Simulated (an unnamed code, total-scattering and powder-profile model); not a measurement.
# Reading a pair distribution function

The sample is crystalline Rb3N. Simulated PDF in the usual small-box form: Gaussian pair peaks weighted by bi bj/⟨b⟩² (atomic numbers for X-rays), the baseline −4πρ₀r, resolution damping and a Fourier cut at Qmax. Settings: X-ray weights (bi = Z), Uiso Rb 0.0092, N 0.0178 Å², Qmax 27 Å⁻¹, Qdamp 0.04 Å⁻¹, Qbroad 0.02 Å⁻¹, δ₂ 0 Å², r up to 20.0 Å.

```text
 0.90  -0.41   1.00  -0.46   1.10  -0.50   1.20  -0.55
 1.30  -0.59   1.40  -0.64   1.50  -0.68   1.60  -0.73
 1.70  -0.77   1.80  -0.82   1.90  -0.86   2.00  -0.91
 2.10  -0.95   2.20  -1.00   2.30  -1.04   2.40  -1.09
 2.50  -1.13   2.60  -1.18   2.70  -1.22   2.80  -1.25
 2.90  -1.19   3.00  -0.67   3.10   0.98   3.20   3.61
 3.30   4.93   3.40   3.39   3.50   1.01   3.60   0.39
 3.70   1.55   3.80   2.45   3.90   1.55   4.00  -0.22
 4.10  -1.38   4.20  -1.80   4.30  -1.92   4.40  -1.97
 4.50  -2.02   4.60  -2.06   4.70  -2.11   4.80  -2.15
 4.90  -2.17   5.00  -2.08   5.10  -1.37   5.20   0.79
 5.30   3.96   5.40   5.11   5.50   2.79   5.60  -0.35
 5.70  -2.01   5.80  -2.48   5.90  -2.46   6.00  -1.80
 6.10   0.45   6.20   4.45   6.30   7.32   6.40   6.40
 6.50   3.60   6.60   1.40   6.70  -0.41   6.80  -1.92
 6.90  -2.73   7.00  -3.02   7.10  -3.10   7.20  -3.12
 7.30  -2.99   7.40  -2.44   7.50  -1.40   7.60  -0.71
 7.70  -1.22   7.80  -2.34   7.90  -2.97   8.00  -2.57
 8.10  -0.60   8.20   2.86   8.30   5.95   8.40   7.01
 8.50   5.85   8.60   2.75   8.70  -0.76   8.80  -2.87
 8.90  -3.55   9.00  -3.27   9.10  -1.61   9.20   1.66
 9.30   4.20   9.40   3.10   9.50  -0.19   9.60  -1.94
 9.70  -0.64   9.80   2.35   9.90   3.65  10.00   1.54
10.10  -1.67  10.20  -3.55  10.30  -4.17  10.40  -4.22
10.50  -3.81  10.60  -2.69  10.70  -1.32  10.80  -1.05
10.90  -1.88  11.00  -1.65  11.10   1.57  11.20   6.58
11.30   9.36  11.40   7.56  11.50   2.91  11.60  -1.37
11.70  -3.45  11.80  -3.15
```
(pairs of r in Å and G in Å⁻²)

**Question.** Assign the peaks at low r and give the coordination.

| maximum (Å) | G (Å⁻²) | heaviest pairs near it |
| --- | --- | --- |
| 3.30 | 4.9 | Rb–Rb 3.296 Å, 5.3 per Rb on average; Rb–N 3.296 Å, 2.7 per Rb on average |
| 3.80 | 2.5 | Rb–Rb 3.806 Å, 4 per Rb on average; Rb–N 3.806 Å, 2 per Rb on average |

Weights bi bj/⟨b⟩² an atom pair: Rb–Rb 1.57, Rb–N 0.30, N–N 0.06.

Below the shortest distance G follows −4πρ₀r with ρ₀ = 0.0363 Å⁻³, a slope of -0.456 Å⁻³. The cut at Qmax adds ripples of period 2π/Qmax = 0.23 Å.

The structure:

Space group Fm-3m (no. 225), a = 7.6122 Å.

```csv
site,atom,x,y,z
4b,Rb,1/2,0,0
8c,Rb,1/4,3/4,3/4
4a,N,0,0,0
```

A made-up structure: cell and coordinates come from a r2SCAN relaxation of a made-up starting structure.

Cost of the run (unnamed code, cell relaxation, r2SCAN, Rb3N, 4 atoms, k-mesh 6×6×6, cutoff 500 eV): 11 s of wall time on 4 threads of Arm Neoverse V1, shared host.

[Logs are printed without paths, hosts, clocks, repeated set-up lines and the standing remarks that a program may print on its own settings, such as how far it seeks lower states.]

[A formula made up here can match a known compound.]
